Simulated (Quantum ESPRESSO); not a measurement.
# Complex bands of KZnF3 (cubic perovskite type) under compression and tension, part 3 of 4

Aim: the equilibrium lattice constant of KZnF3 (cubic perovskite type), and how gap and tunnelling decay along [001] change around it.

Quantum ESPRESSO 7.5; plane-wave DFT, PBE, GBRV ultrasoft pseudopotentials.

So far: Starting point; Self-consistent run, a = 3.93 Å; Complex bands with pwcond.x, a = 3.93 Å; Self-consistent run, a = 4.055 Å.

### Step 5. Complex bands with pwcond.x, a = 4.055 Å

Level of this step: complex band structure by pwcond; plane-wave DFT, PBE, GBRV ultrasoft pseudopotentials (Quantum ESPRESSO).

a1.cbs.in

```
&inputcond
  outdir = './out'
  prefixl = 'a1.scf'
  band_file = 'a1.cbs'
  ikind = 0
  ewind = 4.0
  epsproj = 1e-05
  nz1 = 7
  energy0 = 9.45
  denergy = -0.35
/
3
  0.00000000 0.00000000 1.00000000
  0.50000000 0.00000000 1.00000000
  0.50000000 0.50000000 1.00000000
31
```

On the command line:

```
$ OMP_NUM_THREADS=1 mpirun -n 2 pwcond.x -in a1.cbs.in > a1.cbs.out
```

Log:

```text
[banner, memory and clock lines left out]
Program PWCOND v.7.5 starts
[citation notice left out]

[...]
./out/a1.scf.save/

     IMPORTANT: XC functional enforced from input :
     Exchange-correlation= PBE
                           (   1   4   3   4   0   0   0)
     Any further DFT definition will be discarded
     Please, verify this is what you really want

     Reading collected, re-writing distributed wavefunctions

===== INPUT FILE containing the left lead =====

     GEOMETRY:

     lattice parameter (alat)  =       7.6628  a.u.
[...]
---  E-Ef =   -0.7000000  k =    0.5000000   0.5000000
---  ie =         30  ik =          3
 Nchannels of the left tip =            1
 Right moving states:
   k1(2pi/a)   k2(2pi/a)   E-Ef (eV)
   0.2858769  -0.0000000  -0.7000000
 Left moving states:
   k1(2pi/a)   k2(2pi/a)   E-Ef (eV)
  -0.2858771  -0.0000000  -0.7000000

---  E-Ef =   -1.0500000  k =    0.5000000   0.5000000
---  ie =         31  ik =          3
 Nchannels of the left tip =            1
 Right moving states:
   k1(2pi/a)   k2(2pi/a)   E-Ef (eV)
   0.2327871  -0.0000000  -1.0500000
 Left moving states:
   k1(2pi/a)   k2(2pi/a)   E-Ef (eV)
  -0.2327873  -0.0000000  -1.0500000

[...]
```

Elapsed: 2.1 min, on 2 MPI ranks of Intel Xeon Platinum 8259CL at 2.50GHz (Skylake/Cascade Lake), shared host; peak memory 0.17 GiB.

K across = (0, 0) in the cell's reciprocal vectors; values within 0.0025 1/Å of each other count once, columns are sorted by size at each energy, a dash where no further value was kept. The Im kz of the slowest decaying states by energy, zero at the highest filled level of the SCF mesh:

| energy (eV) | decay 1 (Å⁻¹) | decay 2 (Å⁻¹) | decay 3 (Å⁻¹) |
| --- | --- | --- | --- |
| -1.05 | 0.446 | 0.526 | 0.689 |
| -0.70 | 0.48 | 0.673 | 0.742 |
| 0.00 | 0.503 | 0.805 | 0.945 |
| 0.35 | 0.502 | 0.824 | 0.99 |
| 1.05 | 0.48 | 0.846 | 0.996 |
| 1.40 | 0.461 | 0.851 | 0.97 |
| 2.10 | 0.408 | 0.852 | 0.918 |
| 2.45 | 0.373 | 0.849 | 0.893 |
| 2.80 | 0.329 | 0.844 | 0.869 |
| 3.50 | 0.196 | 0.821 | 0.826 |
| 3.85 | 0.797 | 0.814 | 0.975 |
| 4.55 | 0.747 | 0.784 | 0.929 |
| 4.90 | 0.72 | 0.765 | 0.906 |
| 5.60 | 0.662 | 0.721 | 0.855 |
| 5.95 | 0.63 | 0.694 | 0.827 |
| 6.30 | 0.596 | 0.663 | 0.798 |
| 7.00 | 0.121 | 0.517 | 0.588 |
| 7.35 | 0.147 | 0.471 | 0.541 |
| 8.05 | 0.122 | 0.353 | 0.409 |
| 8.40 | 0.264 | 0.304 | 0.541 |
| 9.10 | 0.133 | 0.338 | 0.869 |
| 9.45 | 0.017 | 0.27 | 0.839 |

### Step 6. SCF with pw.x, a = 4.18 Å

a2.scf.in

```
&control
  prefix = 'a2.scf'
  outdir = './out'
  pseudo_dir = './pseudo'
  calculation = 'scf'
  tprnfor = .true.
/
&system
  ibrav = 0
  nat = 5
  ntyp = 3
  ecutwfc = 40
  ecutrho = 200
  occupations = 'fixed'
  nbnd = 29
/
&electrons
  conv_thr = 1e-09
  mixing_beta = 0.6
  electron_maxstep = 120
/
ATOMIC_SPECIES
  K   39.0983  k_pbe_v1.4.uspp.F.UPF
  F   18.9984  f_pbe_v1.4.uspp.F.UPF
  Zn  65.3800  zn_pbe_v1.uspp.F.UPF
CELL_PARAMETERS angstrom
  4.18000000000000 0.00000000000000 0.00000000000000
  0.00000000000000 4.18000000000000 0.00000000000000
  0.00000000000000 0.00000000000000 4.18000000000000
ATOMIC_POSITIONS crystal
  K   0.000000000000 0.000000000000 0.000000000000
  F   0.500000000000 0.500000000000 0.000000000000
  Zn  0.500000000000 0.500000000000 0.500000000000
  F   0.500000000000 0.000000000000 0.500000000000
  F   0.000000000000 0.500000000000 0.500000000000
K_POINTS automatic
  6 6 6 0 0 0
```

On the command line:

```
$ OMP_NUM_THREADS=1 mpirun -n 2 pw.x -nk 2 -in a2.scf.in > a2.scf.out
```

Log:

```text
[banner, memory and clock lines left out]
Program PWSCF v.7.5 starts
[...]
Message from routine setup:
[...]
number of electrons       =        50.00
     number of Kohn-Sham states=           29
     kinetic-energy cutoff     =      40.0000  Ry
     charge density cutoff     =     200.0000  Ry
[...]
number of k points=    20
[...]
Dense  grid:    23583 G-vectors     FFT dimensions: (  36,  36,  36)
[...]
Starting wfcs are   33 randomized atomic wfcs
[...]
estimated scf accuracy    <       0.80354686 Ry
[...]
estimated scf accuracy    <       0.66508957 Ry
[...]
estimated scf accuracy    <       0.00971091 Ry
[...]
estimated scf accuracy    <       0.00536654 Ry
[...]
estimated scf accuracy    <       0.00089437 Ry
[...]
estimated scf accuracy    <       0.00012401 Ry
[...]
estimated scf accuracy    <       0.00000069 Ry
[...]
estimated scf accuracy    <       0.00000001 Ry
[...]
estimated scf accuracy    <          4.2E-09 Ry
[...]
highest occupied, lowest unoccupied level (ev):     3.3903    6.9945
!    total energy              =    -664.85208976 Ry
     estimated scf accuracy    <          4.8E-11 Ry
[...]
one-electron contribution =    -568.18024603 Ry
     hartree contribution      =     304.76658999 Ry
     xc contribution           =     -79.55723310 Ry
     ewald contribution        =    -321.88120061 Ry
     convergence has been achieved in  10 iterations
[...]
Total force =     0.000000     Total SCF correction =     0.000000
[...]
```

It took 11 s on 2 MPI ranks; peak memory 0.22 GiB.

Read from the output:

| Property | Result |
| --- | --- |
| free energy | -9045.7735 eV |
| valence top, on the run's zero | 3.390 eV |
| conduction bottom, on the run's zero | 6.994 eV |
| gap by band count | 3.604 eV |

The run needed 10 iterations to bring the estimated error under 1e-09 Ry.

### Step 7. Complex bands with pwcond.x, a = 4.18 Å

a2.cbs.in is the input of step 5 with these lines changed:

```diff
@@ -2,4 +2,4 @@
   outdir = './out'
-  prefixl = 'a1.scf'
-  band_file = 'a1.cbs'
+  prefixl = 'a2.scf'
+  band_file = 'a2.cbs'
   ikind = 0
```

On the command line:

```
$ OMP_NUM_THREADS=1 mpirun -n 2 pwcond.x -in a2.cbs.in > a2.cbs.out
```

Log:

```text
[banner, memory and clock lines left out]
Program PWCOND v.7.5 starts
[citation notice left out]

[...]
./out/a2.scf.save/

     IMPORTANT: XC functional enforced from input :
     Exchange-correlation= PBE
                           (   1   4   3   4   0   0   0)
     Any further DFT definition will be discarded
     Please, verify this is what you really want

     Reading collected, re-writing distributed wavefunctions

===== INPUT FILE containing the left lead =====

     GEOMETRY:

     lattice parameter (alat)  =       7.8991  a.u.
[...]
Right moving states:
   k1(2pi/a)   k2(2pi/a)   E-Ef (eV)
   0.2740730  -0.0000000  -0.7000000
 Left moving states:
   k1(2pi/a)   k2(2pi/a)   E-Ef (eV)
  -0.2740731  -0.0000000  -0.7000000

---  E-Ef =   -1.0500000  k =    0.5000000   0.5000000
---  ie =         31  ik =          3
 Nchannels of the left tip =            3
 Right moving states:
   k1(2pi/a)   k2(2pi/a)   E-Ef (eV)
   0.2180693  -0.0000000  -1.0500000
   0.3524737  -0.0000000  -1.0500000
   0.3524737  -0.0000000  -1.0500000
 Left moving states:
   k1(2pi/a)   k2(2pi/a)   E-Ef (eV)
  -0.2180695  -0.0000000  -1.0500000
  -0.3524733  -0.0000000  -1.0500000
  -0.3524733  -0.0000000  -1.0500000

[...]
```

The job ended after 2.2 min (2 MPI ranks; peak memory 0.18 GiB; 4.4 min of CPU time).

K across = (0, 0) in the cell's reciprocal vectors; values within 0.0025 1/Å of each other count once, columns are sorted by size at each energy, a dash where no further value was kept. Im kz of the slowest decaying states against energy, zero at the highest filled level of the SCF mesh:

| energy (eV) | decay 1 (Å⁻¹) | decay 2 (Å⁻¹) | decay 3 (Å⁻¹) |
| --- | --- | --- | --- |
| -1.05 | 0.293 | 0.556 | 0.57 |
| -0.70 | 0.389 | 0.669 | 0.724 |
| -0.35 | 0.433 | 0.735 | 0.873 |
| 0.00 | 0.455 | 0.779 | 0.943 |
| 0.35 | 0.461 | 0.809 | 0.977 |
| 0.70 | 0.459 | 0.831 | 1.00 |
| 1.05 | 0.448 | 0.846 | 1.01 |
| 1.40 | 0.431 | 0.856 | 0.976 |
| 1.75 | 0.407 | 0.862 | 0.947 |
| 2.10 | 0.377 | 0.864 | 0.92 |
| 2.45 | 0.338 | 0.864 | 0.895 |
| 2.80 | 0.289 | 0.861 | 0.872 |
| 3.15 | 0.222 | 0.85 | 0.855 |
| 3.50 | 0.109 | 0.827 | 0.847 |
| 3.85 | 0.804 | 0.838 | 0.978 |
| 4.55 | 0.757 | 0.811 | 0.936 |
| 4.90 | 0.731 | 0.795 | 0.914 |
| 5.25 | 0.704 | 0.776 | 0.891 |
| 5.60 | 0.675 | 0.755 | 0.867 |
| 5.95 | 0.645 | 0.731 | 0.84 |
| 6.30 | 0.087 | 0.612 | 0.704 |
| 6.65 | 0.144 | 0.577 | 0.673 |
| 7.00 | 0.168 | 0.538 | 0.637 |
| 7.35 | 0.173 | 0.495 | 0.597 |
| 7.70 | 0.158 | 0.447 | 0.549 |
| 8.05 | 0.11 | 0.392 | 0.49 |
| 8.40 | 0.325 | 0.414 | 0.562 |
| 8.75 | 0.237 | 0.305 | 0.48 |
| 9.10 | 0.012 | 0.305 | 0.966 |
| 9.45 | 0.313 | 0.951 | 0.957 |

K across = (1/2, 0) in the cell's reciprocal vectors; values within 0.0025 1/Å of each other count once, columns are sorted by size at each energy, a dash where no further value was kept. Im kz of the slowest decaying states against energy, zero at the highest filled level of the SCF mesh:

| energy (eV) | decay 1 (Å⁻¹) | decay 2 (Å⁻¹) | decay 3 (Å⁻¹) |
| --- | --- | --- | --- |
| -1.05 | 0.613 | 0.716 | 0.744 |
| -0.70 | 0.382 | 0.793 | 0.819 |
| 0.00 | 0.621 | 0.911 | 0.944 |
| 0.35 | 0.28 | 0.688 | 0.933 |
| 1.05 | 0.482 | 0.783 | 0.951 |
| 1.40 | 0.559 | 0.819 | 0.952 |
| 2.10 | 0.708 | 0.873 | 0.941 |
| 2.45 | 0.792 | 0.894 | 0.93 |
| 2.80 | 0.895 | 0.912 | 0.916 |
| 3.50 | 0.88 | 0.911 | 0.938 |
| 3.85 | 0.814 | 0.857 | 0.948 |
| 4.55 | 0.635 | 0.805 | 0.962 |
| 4.90 | 0.55 | 0.775 | 0.966 |
| 5.60 | 0.359 | 0.706 | 0.95 |
| 5.95 | 0.216 | 0.665 | 0.918 |
| 6.30 | 0.621 | 0.883 | 0.972 |
| 7.00 | 0.511 | 0.807 | 0.971 |
| 7.35 | 0.44 | 0.765 | 0.964 |
| 8.05 | 0.163 | 0.213 | 0.665 |
| 8.40 | 0.2 | 0.607 | 0.848 |
| 9.10 | 0.206 | 0.459 | 0.752 |
| 9.45 | 0.175 | 0.357 | 0.696 |

K across = (1/2, 1/2) in the cell's reciprocal vectors; values within 0.0025 1/Å of each other count once, columns are sorted by size at each energy, a dash where no further value was kept. Table of Im kz of the slowest decaying states by energy, zero at the highest filled level of the SCF mesh:

| energy (eV) | decay 1 (Å⁻¹) | decay 2 (Å⁻¹) | decay 3 (Å⁻¹) |
| --- | --- | --- | --- |
| -1.05 | 0.616 | 0.78 | 1.10 |
| -0.70 | 0.334 | 0.714 | 1.01 |
| -0.35 | 0.473 | 0.781 | 1.20 |
| 0.00 | 0.242 | 0.558 | 0.833 |
| 0.35 | 0.226 | 0.618 | 0.875 |
| 0.70 | 0.316 | 0.663 | 0.91 |
| 1.05 | 0.381 | 0.697 | 0.94 |
| 1.40 | 0.434 | 0.724 | 0.967 |
| 1.75 | 0.479 | 0.744 | 0.99 |
| 2.10 | 0.519 | 0.759 | 1.01 |
| 2.45 | 0.554 | 0.77 | 1.03 |
| 2.80 | 0.586 | 0.776 | 1.04 |
| 3.15 | 0.616 | 0.778 | 1.06 |
| 3.50 | 0.645 | 0.777 | 1.07 |
| 3.85 | 0.673 | 0.772 | 1.08 |
| 4.55 | 0.731 | 0.752 | 1.09 |
| 4.90 | 0.737 | 0.765 | 1.06 |
| 5.25 | 0.717 | 0.804 | 1.02 |
| 5.60 | 0.694 | 0.85 | 0.983 |
| 5.95 | 0.667 | 0.902 | 0.941 |
| 6.30 | 0.634 | 0.899 | 0.948 |
| 6.65 | 0.596 | 0.762 | 0.856 |
| 7.00 | 0.551 | 0.584 | 0.811 |
| 7.35 | 0.385 | 0.496 | 0.765 |
| 7.70 | 0.429 | 0.716 | 0.982 |
| 8.05 | 0.339 | 0.663 | 0.971 |
| 8.40 | 0.199 | 0.607 | 0.958 |
| 8.75 | 0.11 | 0.545 | 0.943 |
| 9.10 | 0.133 | 0.474 | 0.927 |
| 9.45 | 0.066 | 0.391 | 0.906 |

### Step 8. Ground state, a = 4.306 Å

a3.scf.in is the input of step 6 with these lines changed:

```diff
@@ -1,3 +1,3 @@
 &control
-  prefix = 'a2.scf'
+  prefix = 'a3.scf'
   outdir = './out'
@@ -26,5 +26,5 @@
 CELL_PARAMETERS angstrom
-  4.18000000000000 0.00000000000000 0.00000000000000
-  0.00000000000000 4.18000000000000 0.00000000000000
-  0.00000000000000 0.00000000000000 4.18000000000000
+  4.30600000000000 0.00000000000000 0.00000000000000
+  0.00000000000000 4.30600000000000 0.00000000000000
+  0.00000000000000 0.00000000000000 4.30600000000000
 ATOMIC_POSITIONS crystal
```

On the command line:

```
$ OMP_NUM_THREADS=1 mpirun -n 2 pw.x -nk 2 -in a3.scf.in > a3.scf.out
```

Log:

```text
[banner, memory and clock lines left out]
Program PWSCF v.7.5 starts
[...]
Message from routine setup:
[...]
number of electrons       =        50.00
     number of Kohn-Sham states=           29
     kinetic-energy cutoff     =      40.0000  Ry
     charge density cutoff     =     200.0000  Ry
[...]
number of k points=    20
[...]
Dense  grid:    25677 G-vectors     FFT dimensions: (  40,  40,  40)
[...]
Starting wfcs are   33 randomized atomic wfcs
[...]
estimated scf accuracy    <       0.87232806 Ry
[...]
estimated scf accuracy    <       0.76459239 Ry
[...]
estimated scf accuracy    <       0.01209572 Ry
[...]
estimated scf accuracy    <       0.00704825 Ry
[...]
estimated scf accuracy    <       0.00106161 Ry
[...]
estimated scf accuracy    <       0.00013741 Ry
[...]
estimated scf accuracy    <       0.00000344 Ry
[...]
estimated scf accuracy    <       0.00000004 Ry
[...]
estimated scf accuracy    <       0.00000004 Ry
[...]
highest occupied, lowest unoccupied level (ev):     2.2227    5.5899
!    total energy              =    -664.83778012 Ry
     estimated scf accuracy    <          9.3E-10 Ry
[...]
one-electron contribution =    -583.75670936 Ry
     hartree contribution      =     310.81344507 Ry
     xc contribution           =     -79.43204054 Ry
     ewald contribution        =    -312.46247528 Ry
     convergence has been achieved in  10 iterations
[...]
Total force =     0.000000     Total SCF correction =     0.000000
[...]
```

The job ended after 16 s (2 MPI ranks; peak memory 0.18 GiB; 32 s of CPU time).

This step gave:

| Property | Result |
| --- | --- |
| free energy | -9045.5788 eV |
| valence top, on the run's zero | 2.223 eV |
| conduction bottom, on the run's zero | 5.590 eV |
| gap by band count | 3.367 eV |

### Step 9. Complex band structure, a = 4.306 Å

a3.cbs.in is the input of step 7 with these lines changed:

```diff
@@ -2,4 +2,4 @@
   outdir = './out'
-  prefixl = 'a2.scf'
-  band_file = 'a2.cbs'
+  prefixl = 'a3.scf'
+  band_file = 'a3.cbs'
   ikind = 0
```

On the command line:

```
$ OMP_NUM_THREADS=1 mpirun -n 2 pwcond.x -in a3.cbs.in > a3.cbs.out
```

Log:

```text
[banner, memory and clock lines left out]
Program PWCOND v.7.5 starts
[citation notice left out]

[...]
./out/a3.scf.save/

     IMPORTANT: XC functional enforced from input :
     Exchange-correlation= PBE
                           (   1   4   3   4   0   0   0)
     Any further DFT definition will be discarded
     Please, verify this is what you really want

     Reading collected, re-writing distributed wavefunctions

===== INPUT FILE containing the left lead =====

     GEOMETRY:

     lattice parameter (alat)  =       8.1372  a.u.
[...]
Right moving states:
   k1(2pi/a)   k2(2pi/a)   E-Ef (eV)
   0.2596692  -0.0000000  -0.7000000
   0.3066485  -0.0000000  -0.7000000
   0.3075587  -0.0000000  -0.7000000
 Left moving states:
   k1(2pi/a)   k2(2pi/a)   E-Ef (eV)
  -0.2596692  -0.0000000  -0.7000000
  -0.3066485  -0.0000000  -0.7000000
  -0.3075587  -0.0000000  -0.7000000

---  E-Ef =   -1.0500000  k =    0.5000000   0.5000000
---  ie =         31  ik =          3
 Nchannels of the left tip =            1
 Right moving states:
   k1(2pi/a)   k2(2pi/a)   E-Ef (eV)
   0.2000977  -0.0000000  -1.0500000
 Left moving states:
   k1(2pi/a)   k2(2pi/a)   E-Ef (eV)
  -0.2000977  -0.0000000  -1.0500000

[...]
```

Wall time 2.5 min (2 MPI ranks); peak memory 0.17 GiB; 5 min of CPU time.

Read from the output:

| Property | Result |
| --- | --- |
| peak of the smallest κ at the zone centre | 0.423 Å⁻¹ |
| energy of the peak at the zone centre | 0.7 eV |

K across = (0, 0) in the cell's reciprocal vectors; values within 0.0025 1/Å of each other count once, columns are sorted by size at each energy, a dash where no further value was kept. Im kz of the slowest decaying states against energy, zero at the highest filled level of the SCF mesh:

| energy (eV) | decay 1 (Å⁻¹) | decay 2 (Å⁻¹) | decay 3 (Å⁻¹) |
| --- | --- | --- | --- |
| -1.05 | 0.509 | 0.646 | 1.15 |
| -0.70 | 0.242 | 0.525 | 0.68 |
| 0.00 | 0.399 | 0.738 | 0.908 |
| 0.35 | 0.419 | 0.786 | 0.958 |
| 1.05 | 0.416 | 0.84 | 0.991 |
| 1.40 | 0.4 | 0.856 | 0.957 |
| 2.10 | 0.344 | 0.872 | 0.906 |
| 2.45 | 0.301 | 0.874 | 0.885 |
| 2.80 | 0.244 | 0.864 | 0.873 |
| 3.50 | 0.823 | 0.864 | 1.00 |
| 3.85 | 0.802 | 0.855 | 0.986 |
| 4.55 | 0.756 | 0.832 | 0.947 |
| 4.90 | 0.731 | 0.817 | 0.926 |
| 5.60 | 0.676 | 0.78 | 0.881 |
| 5.95 | 0.114 | 0.645 | 0.758 |
| 6.30 | 0.163 | 0.612 | 0.733 |
| 7.00 | 0.193 | 0.537 | 0.672 |
| 7.35 | 0.184 | 0.494 | 0.635 |
| 8.05 | 0.063 | 0.387 | 0.54 |
| 8.40 | 0.316 | 0.476 | 0.597 |
| 9.10 | 0.13 | 0.262 | 0.405 |
| 9.45 | 0.331 | 0.965 | 0.968 |

(Continued in part 4 of 4.)

[Logs are printed without paths, hosts, clocks, repeated set-up lines and the standing remarks that a program may print on its own settings, such as how far it seeks lower states.]

[Hosts, paths, dates, database ids (printed as entryN), source tags and the programs' standing remarks are cut or masked in the printed files.]

[Maps of the electrostatic potential energy from the unnamed code leave out the sawtooth potential of an applied field or a dipole correction, so their vacuum need not be flat; planar profiles and work functions include it.]
